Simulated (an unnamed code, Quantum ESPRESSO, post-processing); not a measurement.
# Thickness dependence of 1T-CaF2, part 7 of 7

What does each added layer of 1T-CaF2 bring in screening, and what does it do to the gap?

Quantum ESPRESSO 7.5; plane-wave DFT, LDA, GBRV ultrasoft pseudopotentials; geometry by the unnamed code with PAW datasets.

So far. Step 14 (Band structure, 2 layers: no field): Along this path the valence top lies between K and Γ and the conduction bottom at Γ. Step 20 (Potential by pp.x, 3 layers): The slope in the vacuum is 0.100 eV/Å for an applied 0.10 V/Å, as it should be.

## 21. Band structure, 3 layers: no field

The input, n3.f0.bands.in:

```
&control
  prefix = 'n3.f0.bands'
  outdir = './out'
  pseudo_dir = './pseudo'
  calculation = 'bands'
  tefield = .true.
  dipfield = .true.
/
&system
  ibrav = 0
  nat = 9
  ntyp = 2
  ecutwfc = 40
  ecutrho = 200
  occupations = 'smearing'
  smearing = 'fd'
  degauss = 0.004
  edir = 3
  emaxpos = 0.97
  eopreg = 0.04
  eamp = 0.0
  nbnd = 40
/
&electrons
  conv_thr = 1e-07
  mixing_beta = 0.4
  electron_maxstep = 120
  mixing_mode = 'local-TF'
/
ATOMIC_SPECIES
  F   18.9984  f_lda_v1.4.uspp.F.UPF
  Ca  40.0780  ca_lda_v1.uspp.F.UPF
CELL_PARAMETERS angstrom
  3.58657183642591 -0.00000000000000 0.00000000000000
  -1.79328591821295 3.10606232284264 -0.00000000000000
  0.00000000000000 -0.00000000000000 29.11383568850000
ATOMIC_POSITIONS crystal
  F   0.666666666667 0.333333333333 0.317451502144
  Ca  0.000000000000 0.000000000000 0.350598931908
  F   0.333333333333 0.666666666667 0.383657267175
  F   0.666666666667 0.333333333333 0.466956710915
  Ca  0.000000000000 -0.000000000000 0.500000029178
  F   0.333333333333 0.666666666667 0.533043361558
  F   0.666666666667 0.333333333333 0.616342702860
  Ca  0.000000000000 -0.000000000000 0.649401027380
  F   0.333333333333 0.666666666667 0.682548466882
K_POINTS crystal_b
4
  0.0000000000 0.0000000000 0.0000000000 12
  0.5000000000 0.0000000000 0.0000000000 12
  0.3333333333 0.3333333333 0.0000000000 12
  0.0000000000 0.0000000000 0.0000000000 1
```

Command:

```
$ cp -r out/n3.f0.save out/n3.f0.bands.save
$ cp out/n3.f0.xml out/n3.f0.bands.xml
$ OMP_NUM_THREADS=1 mpirun -n 4 pw.x -nk 4 -in n3.f0.bands.in > n3.f0.bands.out
```

The program printed:

```text
[banner, memory and clock lines left out]
Program PWSCF v.7.5 starts

          URL

     Presently no symmetry can be used with electric field

     Atomic positions and unit cell read from directory:
     ./out/n3.f0.bands.save/

     G-vector sticks info

     bravais-lattice index     =            0
     lattice parameter (alat)  =       6.7776  a.u.
     unit-cell volume          =    2188.6974 (a.u.)^3
     number of atoms/cell      =            9
     number of atomic types    =            2
     number of electrons       =        72.00
     number of Kohn-Sham states=           40
     kinetic-energy cutoff     =      40.0000  Ry
     charge density cutoff     =     200.0000  Ry
     Exchange-correlation= SLA  PZ   NOGX NOGC
                           (   1   1   0   0   0   0   0)

     celldm(1)=   6.777638  celldm(2)=   0.000000  celldm(3)=   0.000000
     celldm(4)=   0.000000  celldm(5)=   0.000000  celldm(6)=   0.000000

     crystal axes: (cart. coord. in units of alat)
               a(1) = (   1.000000  -0.000000   0.000000 )
               a(2) = (  -0.500000   0.866025  -0.000000 )
               a(3) = (   0.000000  -0.000000   8.117455 )

     reciprocal axes: (cart. coord. in units 2 pi/alat)
               b(1) = (  1.000000  0.577350  0.000000 )
               b(2) = (  0.000000  1.154701  0.000000 )
               b(3) = (  0.000000  0.000000  0.123191 )

     PseudoPot. # 1 for F  read from file:
     ./pseudo/f_lda_v1.4.uspp.F.UPF
     Pseudo is Ultrasoft, Zval =  7.0
     Generated by new atomic code, or converted to UPF format
     Using radial grid of  799 points,  4 beta functions with:
                l(1) =   0
                l(2) =   0
                l(3) =   1
                l(4) =   1
     Q(r) pseudized with  8 coefficients,  rinner =    0.950   0.950   0.950

     PseudoPot. # 2 for Ca read from file:
     ./pseudo/ca_lda_v1.uspp.F.UPF
     Pseudo is Ultrasoft + core correction, Zval = 10.0
     Generated by new atomic code, or converted to UPF format
     Using radial grid of  845 points,  6 beta functions with:
                l(1) =   0
                l(2) =   0
                l(3) =   1
                l(4) =   1
                l(5) =   2
                l(6) =   2
     Q(r) pseudized with  8 coefficients,  rinner =    1.500   1.500   1.500
                                                       1.500   1.500

     atomic species   valence    mass     pseudopotential
     F                 7.00    18.99840     F ( 1.00)
     Ca               10.00    40.07800     Ca( 1.00)

     No symmetry found

   Cartesian axes

     site n.     atom                  positions (alat units)
         1        F      tau(   1) = (   0.5000000   0.2886751   2.5768983  )
         2        Ca     tau(   2) = (   0.0000000   0.0000000   2.8459711  )
         3        F      tau(   3) = (  -0.0000000   0.5773503   3.1143206  )
         4        F      tau(   4) = (   0.5000000   0.2886751   3.7905001  )
         5        Ca     tau(   5) = (   0.0000000  -0.0000000   4.0587278  )
         6        F      tau(   6) = (  -0.0000000   0.5773503   4.3269555  )
         7        F      tau(   7) = (   0.5000000   0.2886751   5.0031342  )
         8        Ca     tau(   8) = (   0.0000000  -0.0000000   5.2714837  )
         9        F      tau(   9) = (  -0.0000000   0.5773503   5.5405565  )

     number of k points=    37  Fermi-Dirac smearing, width (Ry)=  0.0040
                       cart. coord. in units 2pi/alat
        k(    1) = (   0.0000000   0.0000000   0.0000000), wk =   0.0540541
        k(    2) = (   0.0416667   0.0240563   0.0000000), wk =   0.0540541
        k(    3) = (   0.0833333   0.0481125   0.0000000), wk =   0.0540541
        k(    4) = (   0.1250000   0.0721688   0.0000000), wk =   0.0540541
        k(    5) = (   0.1666667   0.0962250   0.0000000), wk =   0.0540541
        k(    6) = (   0.2083333   0.1202813   0.0000000), wk =   0.0540541
        k(    7) = (   0.2500000   0.1443376   0.0000000), wk =   0.0540541
        k(    8) = (   0.2916667   0.1683938   0.0000000), wk =   0.0540541
        k(    9) = (   0.3333333   0.1924501   0.0000000), wk =   0.0540541
        k(   10) = (   0.3750000   0.2165064   0.0000000), wk =   0.0540541
        k(   11) = (   0.4166667   0.2405626   0.0000000), wk =   0.0540541
        k(   12) = (   0.4583333   0.2646189   0.0000000), wk =   0.0540541
        k(   13) = (   0.5000000   0.2886751   0.0000000), wk =   0.0540541
        k(   14) = (   0.4861111   0.3127314   0.0000000), wk =   0.0540541
        k(   15) = (   0.4722222   0.3367877   0.0000000), wk =   0.0540541
        k(   16) = (   0.4583333   0.3608439   0.0000000), wk =   0.0540541
        k(   17) = (   0.4444444   0.3849002   0.0000000), wk =   0.0540541
        k(   18) = (   0.4305556   0.4089564   0.0000000), wk =   0.0540541
        k(   19) = (   0.4166667   0.4330127   0.0000000), wk =   0.0540541
        k(   20) = (   0.4027778   0.4570690   0.0000000), wk =   0.0540541
        k(   21) = (   0.3888889   0.4811252   0.0000000), wk =   0.0540541
        k(   22) = (   0.3750000   0.5051815   0.0000000), wk =   0.0540541
        k(   23) = (   0.3611111   0.5292377   0.0000000), wk =   0.0540541
        k(   24) = (   0.3472222   0.5532940   0.0000000), wk =   0.0540541
        k(   25) = (   0.3333333   0.5773503   0.0000000), wk =   0.0540541
        k(   26) = (   0.3055556   0.5292377   0.0000000), wk =   0.0540541
        k(   27) = (   0.2777778   0.4811252   0.0000000), wk =   0.0540541
        k(   28) = (   0.2500000   0.4330127   0.0000000), wk =   0.0540541
        k(   29) = (   0.2222222   0.3849002   0.0000000), wk =   0.0540541
        k(   30) = (   0.1944444   0.3367877   0.0000000), wk =   0.0540541
        k(   31) = (   0.1666667   0.2886751   0.0000000), wk =   0.0540541
        k(   32) = (   0.1388889   0.2405626   0.0000000), wk =   0.0540541
        k(   33) = (   0.1111111   0.1924501   0.0000000), wk =   0.0540541
        k(   34) = (   0.0833333   0.1443376   0.0000000), wk =   0.0540541
        k(   35) = (   0.0555556   0.0962250   0.0000000), wk =   0.0540541
        k(   36) = (   0.0277778   0.0481125   0.0000000), wk =   0.0540541
        k(   37) = (   0.0000000   0.0000000   0.0000000), wk =   0.0540541

     Dense  grid:   104635 G-vectors     FFT dimensions: (  32,  32, 250)

     Smooth grid:    75011 G-vectors     FFT dimensions: (  27,  27, 225)

     The potential is recalculated from file :
     ./out/n3.f0.bands.save/charge-density

     negative rho (up, down):  3.441E-04 0.000E+00

     Adding external electric field

     Computed dipole along edir(3) :
[...]
-5.5797  -5.5777  -5.5252  -5.3560  -5.2735  -5.2500  -5.0579  -5.0082
    -4.9164  -4.9009  -4.8261  -4.7697   3.5611   3.9710   3.9959   4.0532

          k = 0.4028 0.4571 0.0000 (  9357 PWs)   bands (ev):

   -40.0565 -40.0528 -40.0528 -24.1472 -24.1286 -24.1229 -23.6797 -23.6646
   -23.6638 -21.4223 -21.4096 -21.4042 -21.1122 -21.1071 -21.1050 -20.6527
   -20.6483 -20.6467  -6.2848  -6.2146  -6.1972  -5.9532  -5.8181  -5.6852
    -5.6319  -5.6249  -5.5867  -5.3100  -5.2284  -5.2231  -5.0597  -4.9909
    -4.9179  -4.9035  -4.8368  -4.7952   3.5663   4.0282   4.0469   4.1218

          k = 0.3889 0.4811 0.0000 (  9365 PWs)   bands (ev):

   -40.0556 -40.0520 -40.0519 -24.1112 -24.0934 -24.0884 -23.7344 -23.7200
   -23.7197 -21.4199 -21.4072 -21.4018 -21.0597 -21.0541 -21.0513 -20.6929
   -20.6881 -20.6860  -6.2249  -6.1661  -6.1631  -5.9688  -5.8349  -5.7109
    -5.6825  -5.6791  -5.6390  -5.2632  -5.1974  -5.1825  -5.0639  -4.9776
    -4.9207  -4.9125  -4.8472  -4.8224   3.5692   4.0776   4.1054   4.1881

          k = 0.3750 0.5052 0.0000 (  9381 PWs)   bands (ev):

   -40.0549 -40.0512 -40.0512 -24.0720 -24.0552 -24.0509 -23.7893 -23.7751
   -23.7750 -21.4177 -21.4050 -21.3996 -21.0075 -21.0014 -20.9983 -20.7354
   -20.7301 -20.7276  -6.1664  -6.1348  -6.1104  -5.9814  -5.8482  -5.7573
    -5.7416  -5.7072  -5.6772  -5.2190  -5.1727  -5.1368  -5.0706  -4.9696
    -4.9283  -4.9242  -4.8567  -4.8491   3.5704   4.1058   4.1698   4.2338

          k = 0.3611 0.5292 0.0000 (  9369 PWs)   bands (ev):

   -40.0543 -40.0506 -40.0506 -24.0302 -24.0146 -24.0112 -23.8430 -23.8282
   -23.8281 -21.4160 -21.4032 -21.3979 -20.9569 -20.9506 -20.9471 -20.7791
   -20.7734 -20.7705  -6.1293  -6.0890  -6.0596  -5.9912  -5.8582  -5.8091
    -5.8036  -5.7179  -5.7037  -5.1815  -5.1490  -5.0926  -5.0796  -4.9681
    -4.9494  -4.9271  -4.8718  -4.8655   3.5708   4.1167   4.2380   4.2992

          k = 0.3472 0.5533 0.0000 (  9395 PWs)   bands (ev):

   -40.0539 -40.0502 -40.0502 -23.9865 -23.9728 -23.9703 -23.8940 -23.8776
   -23.8772 -21.4148 -21.4021 -21.3967 -20.9092 -20.9028 -20.8992 -20.8228
   -20.8167 -20.8135  -6.1147  -6.0359  -6.0176  -5.9982  -5.8660  -5.8564
    -5.8514  -5.7230  -5.7192  -5.1559  -5.1270  -5.0927  -5.0504  -4.9734
    -4.9730  -4.9289  -4.8851  -4.8745   3.5707   4.1206   4.3081   4.3724

          k = 0.3333 0.5774 0.0000 (  9417 PWs)   bands (ev):

   -40.0537 -40.0501 -40.0500 -23.9438 -23.9438 -23.9379 -23.9379 -23.9115
   -23.9115 -21.4144 -21.4016 -21.3963 -20.8654 -20.8654 -20.8592 -20.8592
   -20.8553 -20.8553  -6.1108  -6.0066  -6.0066  -5.9964  -5.8840  -5.8680
    -5.8680  -5.7242  -5.7242  -5.1469  -5.1080  -5.1080  -5.0262  -4.9838
    -4.9838  -4.9296  -4.8837  -4.8837   3.5707   4.1216   4.3781   4.3781

          k = 0.3056 0.5292 0.0000 (  9377 PWs)   bands (ev):

   -40.0544 -40.0507 -40.0507 -24.0212 -24.0054 -24.0017 -23.8523 -23.8375
   -23.8375 -21.4160 -21.4033 -21.3980 -20.9423 -20.9359 -20.9323 -20.7929
   -20.7873 -20.7844  -6.1193  -6.0610  -6.0421  -6.0115  -5.8715  -5.8177
    -5.8162  -5.7180  -5.7143  -5.1739  -5.1480  -5.0892  -5.0721  -5.0074
    -4.9233  -4.9188  -4.9020  -4.8416   3.5705   4.1180   4.2540   4.3103

          k = 0.2778 0.4811 0.0000 (  9355 PWs)   bands (ev):

   -40.0566 -40.0529 -40.0529 -24.0762 -24.0574 -24.0512 -23.7718 -23.7567
   -23.7561 -21.4195 -21.4074 -21.4023 -21.0026 -20.9962 -20.9931 -20.7449
   -20.7405 -20.7388  -6.1390  -6.1112  -6.0877  -6.0228  -5.8748  -5.7607
    -5.7414  -5.7079  -5.6994  -5.2209  -5.1986  -5.1256  -5.1066  -5.0276
    -4.9174  -4.8943  -4.8497  -4.7815   3.5660   4.1038   4.1568   4.1965

          k = 0.2500 0.4330 0.0000 (  9325 PWs)   bands (ev):

   -40.0605 -40.0568 -40.0568 -24.1034 -24.0818 -24.0728 -23.7076 -23.6895
   -23.6856 -21.4204 -21.4094 -21.4050 -21.0427 -21.0365 -21.0339 -20.7247
   -20.7216 -20.7212  -6.1688  -6.1040  -6.0991  -6.0429  -5.8885  -5.7337
    -5.7156  -5.7056  -5.6866  -5.2546  -5.2533  -5.1657  -5.1352  -5.0531
    -4.9283  -4.8448  -4.7903  -4.7305   3.5455   4.0579   4.0925   4.1053

          k = 0.2222 0.3849 0.0000 (  9327 PWs)   bands (ev):

   -40.0660 -40.0623 -40.0622 -24.1019 -24.0774 -24.0654 -23.6649 -23.6420
   -23.6334 -21.4122 -21.4030 -21.3997 -21.0637 -21.0574 -21.0554 -20.7343
   -20.7314 -20.7313  -6.1693  -6.0876  -6.0744  -6.0563  -5.9177  -5.7408
    -5.7344  -5.7222  -5.6889  -5.3102  -5.2617  -5.1811  -5.1487  -5.0853
    -4.9384  -4.7870  -4.7422  -4.7002   3.4882   3.9633   4.0367   4.0432

          k = 0.1944 0.3368 0.0000 (  9337 PWs)   bands (ev):

   -40.0729 -40.0691 -40.0691 -24.0728 -24.0455 -24.0302 -23.6453 -23.6170
   -23.6034 -21.3909 -21.3838 -21.3819 -21.0684 -21.0617 -21.0601 -20.7726
   -20.7686 -20.7674  -6.1400  -6.1138  -6.0432  -6.0046  -5.9502  -5.7775
    -5.7713  -5.7589  -5.7201  -5.3654  -5.2417  -5.1663  -5.1501  -5.1089
    -4.9538  -4.7301  -4.7072  -4.6963   3.3695   3.8197   3.9884   3.9978

          k = 0.1667 0.2887 0.0000 (  9337 PWs)   bands (ev):

   -40.0807 -40.0770 -40.0769 -24.0197 -23.9895 -23.9704 -23.6465 -23.6133
   -23.5949 -21.3584 -21.3533 -21.3526 -21.0588 -21.0515 -21.0502 -20.8348
   -20.8298 -20.8276  -6.1505  -6.0995  -6.0107  -5.9895  -5.9299  -5.8284
    -5.8102  -5.8088  -5.7707  -5.3973  -5.2046  -5.1755  -5.1280  -5.0819
    -4.9769  -4.7248  -4.6877  -4.6764   3.1761   3.6191   3.9418   3.9658

          k = 0.1389 0.2406 0.0000 (  9341 PWs)   bands (ev):

   -40.0889 -40.0851 -40.0851 -23.9481 -23.9153 -23.8916 -23.6628 -23.6255
   -23.6036 -21.3223 -21.3185 -21.3184 -21.0353 -21.0274 -21.0262 -20.9149
   -20.9094 -20.9067  -6.1759  -6.1051  -5.9893  -5.9685  -5.9328  -5.8774
    -5.8449  -5.8410  -5.8264  -5.3685  -5.2071  -5.1452  -5.0774  -5.0324
    -5.0027  -4.7765  -4.6859  -4.6374   2.9197   3.3705   3.8473   3.9495

          k = 0.1111 0.1925 0.0000 (  9333 PWs)   bands (ev):

   -40.0968 -40.0931 -40.0930 -23.8667 -23.8328 -23.8018 -23.6853 -23.6460
   -23.6226 -21.2909 -21.2877 -21.2877 -21.0048 -20.9998 -20.9993 -20.9971
   -20.9910 -20.9900  -6.1837  -6.1367  -6.0012  -5.9950  -5.9366  -5.9348
    -5.8924  -5.8515  -5.8435  -5.2728  -5.1995  -5.0918  -5.0318  -5.0118
    -4.9793  -4.8454  -4.7021  -4.6118   2.6336   3.1037   3.6849   3.9445

          k = 0.0833 0.1443 0.0000 (  9313 PWs)   bands (ev):

   -40.1039 -40.1001 -40.1000 -23.7884 -23.7662 -23.7122 -23.6934 -23.6637
   -23.6444 -21.2683 -21.2654 -21.2653 -21.0945 -21.0898 -21.0879 -20.9573
   -20.9488 -20.9479  -6.1718  -6.1603  -6.0419  -6.0383  -5.9886  -5.9732
    -5.9512  -5.8616  -5.8217  -5.1672  -5.1513  -5.0415  -5.0170  -4.9700
    -4.9317  -4.9093  -4.7341  -4.6003   2.3580   2.8538   3.5093   3.9400

          k = 0.0556 0.0962 0.0000 (  9305 PWs)   bands (ev):

   -40.1094 -40.1056 -40.1055 -23.7606 -23.7399 -23.6717 -23.6653 -23.6401
   -23.6282 -21.2542 -21.2514 -21.2513 -21.1720 -21.1683 -21.1673 -20.9181
   -20.9095 -20.9087  -6.1715  -6.1433  -6.0765  -6.0700  -6.0319  -6.0210
    -6.0015  -5.9054  -5.7942  -5.1578  -5.0507  -4.9923  -4.9699  -4.9354
    -4.9312  -4.8939  -4.7784  -4.6012   2.1301   2.6514   3.3631   3.9271

          k = 0.0278 0.0481 0.0000 (  9307 PWs)   bands (ev):

   -40.1129 -40.1091 -40.1090 -23.7720 -23.7348 -23.6828 -23.6333 -23.5952
   -23.5745 -21.2468 -21.2440 -21.2438 -21.2253 -21.2223 -21.2220 -20.8907
   -20.8821 -20.8812  -6.1733  -6.1155  -6.1020  -6.0711  -6.0600  -6.0574
    -6.0332  -5.9599  -5.7838  -5.1832  -4.9828  -4.9544  -4.9170  -4.9086
    -4.9046  -4.8715  -4.8295  -4.6090   1.9798   2.5197   3.2678   3.9108

          k = 0.0000 0.0000 0.0000 (  9279 PWs)   bands (ev):

   -40.1141 -40.1103 -40.1102 -23.7768 -23.7369 -23.6875 -23.6182 -23.5774
   -23.5550 -21.2445 -21.2445 -21.2417 -21.2417 -21.2415 -21.2415 -20.8809
   -20.8723 -20.8714  -6.1724  -6.1109  -6.1109  -6.0709  -6.0709  -6.0441
    -6.0441  -5.9995  -5.7820  -5.1978  -4.9445  -4.9445  -4.8985  -4.8985
    -4.8789  -4.8648  -4.8648  -4.6138   1.9273   2.4740   3.2348   3.9035

     XML data file, pseudopotentials, collected wavefunctions

[key lines of the parts left out:]
Dipole field          0.0000 Ry au,
```

Hardware: 4 MPI ranks of Arm Neoverse V1, shared host.

This step gave:

| Item | Value |
| --- | --- |
| dipole along the normal | 0 e·Å |
| valence top, on the run's zero | -4.600 eV |
| conduction bottom, on the run's zero | 1.927 eV |
| gap by band count | 6.527 eV |

Band numbers count within the set of bands kept for display. The electronic bands at the labelled points (eV, zero at the highest filled level of the SCF mesh; v1 is the highest filled band, c1 the lowest empty one):

| point | v4 | v3 | v2 | v1 | c1 |
| --- | --- | --- | --- | --- | --- |
| Γ | -0.28 | -0.26 | -0.26 | -0.01 | 6.53 |
| halfway | -0.41 | -0.19 | -0.10 | -0.04 | 7.57 |
| M | -0.34 | -0.32 | -0.19 | -0.09 | 8.12 |
| halfway | -0.32 | -0.30 | -0.23 | -0.17 | 8.16 |
| K | -0.38 | -0.33 | -0.28 | -0.28 | 8.17 |
| halfway | -0.38 | -0.12 | -0.09 | -0.08 | 7.78 |
| Γ | -0.28 | -0.26 | -0.26 | -0.01 | 6.53 |

Along this path the valence top lies between Γ and M and the conduction bottom at Γ.

## 22. Polarisability from the dipole between 0 and 0.1 V/A, 3 layers

Numbers from this step:

| Item | Value |
| --- | --- |
| polarisability a cell | 5.561 Å³ |
| sheet polarisability 4πα/A | 6.273 Å |

Table of change of the potential energy, second field less first by z:

| z (Å) | change of the potential energy, second field less first (eV) |
| --- | --- |
| 0 | -0.571 |
| 1 | -1.04 |
| 2 | -0.942 |
| 3 | -0.842 |
| 4 | -0.742 |
| 5 | -0.642 |
| 6 | -0.542 |
| 7 | -0.442 |
| 8 | -0.346 |
| 9 | -0.276 |
| 10 | -0.234 |
| 11 | -0.197 |
| 12 | -0.142 |
| 13 | -0.0691 |
| 14 | -0.0199 |
| 15 | 0.0157 |
| 16 | 0.0624 |
| 17 | 0.134 |
| 18 | 0.192 |
| 19 | 0.230 |
| 20 | 0.270 |
| 21 | 0.337 |
| 22 | 0.431 |
| 23 | 0.531 |
| 24 | 0.631 |
| 25 | 0.731 |
| 26 | 0.831 |
| 27 | 0.931 |
| 28 | 1.03 |

## 23. The series side by side

All levels:

| level | sheet polarisability (Å) | gap without a field (eV) | vacuum over the valence top of the mesh (eV) |
| --- | --- | --- | --- |
| 1 layer | 2.086 | 7.054 | 9.162 |
| 2 layers | 4.187 | 6.702 | 9.15 |
| 3 layers | 6.273 | 6.527 | 9.106 |

## 24. The arithmetic

From 2 to 3 layers, over the growth of the distance between the outermost mean planes: (6.273 − 4.187) Å / 4.342 Å = 0.480 = 1 − 1/ε, so ε = 1.9.

## 25. What came out

| Quantity | Value |
| --- | --- |
| 4πα/A of 1 layer | 2.09 Å |
| gap along the path, 1 layer | 7.05 eV |
| Kohn-Sham ionisation potential, 1 layer | 9.16 eV |
| 4πα/A of 2 layers | 4.19 Å |
| gap along the path, 2 layers | 6.70 eV |
| Kohn-Sham ionisation potential, 2 layers | 9.15 eV |
| 4πα/A of 3 layers | 6.27 Å |
| gap along the path, 3 layers | 6.53 eV |
| Kohn-Sham ionisation potential, 3 layers | 9.10 eV |

**Reading.** The sheet polarisability 4πα/A grows as 2.09, 4.19 and 6.27 Å for 1, 2 and 3 layers (LDA, GBRV ultrasoft). The last layer adds 4.34 Å between the outermost mean planes and 2.09 Å of 4πα/A; 1 − 1/ε = 0.480 gives ε = 1.9 along the normal for the stacked crystal at this spacing. The gap runs 7.05, 6.70 and 6.53 eV, falling with each layer as bands that reach between the layers split. The single layer was relaxed under plain PBE (a = 3.607 Å), the stacks with a dispersion correction (a = 3.588 Å for two layers), so the first step mixes stacking with a strain of -0.5 %. The nearest atoms of neighbouring layers lie 3.19 Å apart. On the path the edges lie as follows: between K and Γ to Γ for 2 and between Γ and M to Γ for 3 (valence top to conduction bottom, by number of layers). One stacking was chosen. The ions are clamped in the field. Semilocal gaps are too small and shrink less with thickness than quasiparticle gaps, which also feel the screening by neighbours.

[Logs are printed without paths, hosts, clocks, repeated set-up lines and the standing remarks that a program may print on its own settings, such as how far it seeks lower states.]

[Hosts, paths, dates, database ids (printed as entryN), source tags and the programs' standing remarks are cut or masked in the printed files.]

[Maps of the electrostatic potential energy from the unnamed code leave out the sawtooth potential of an applied field or a dipole correction, so their vacuum need not be flat; planar profiles and work functions include it.]
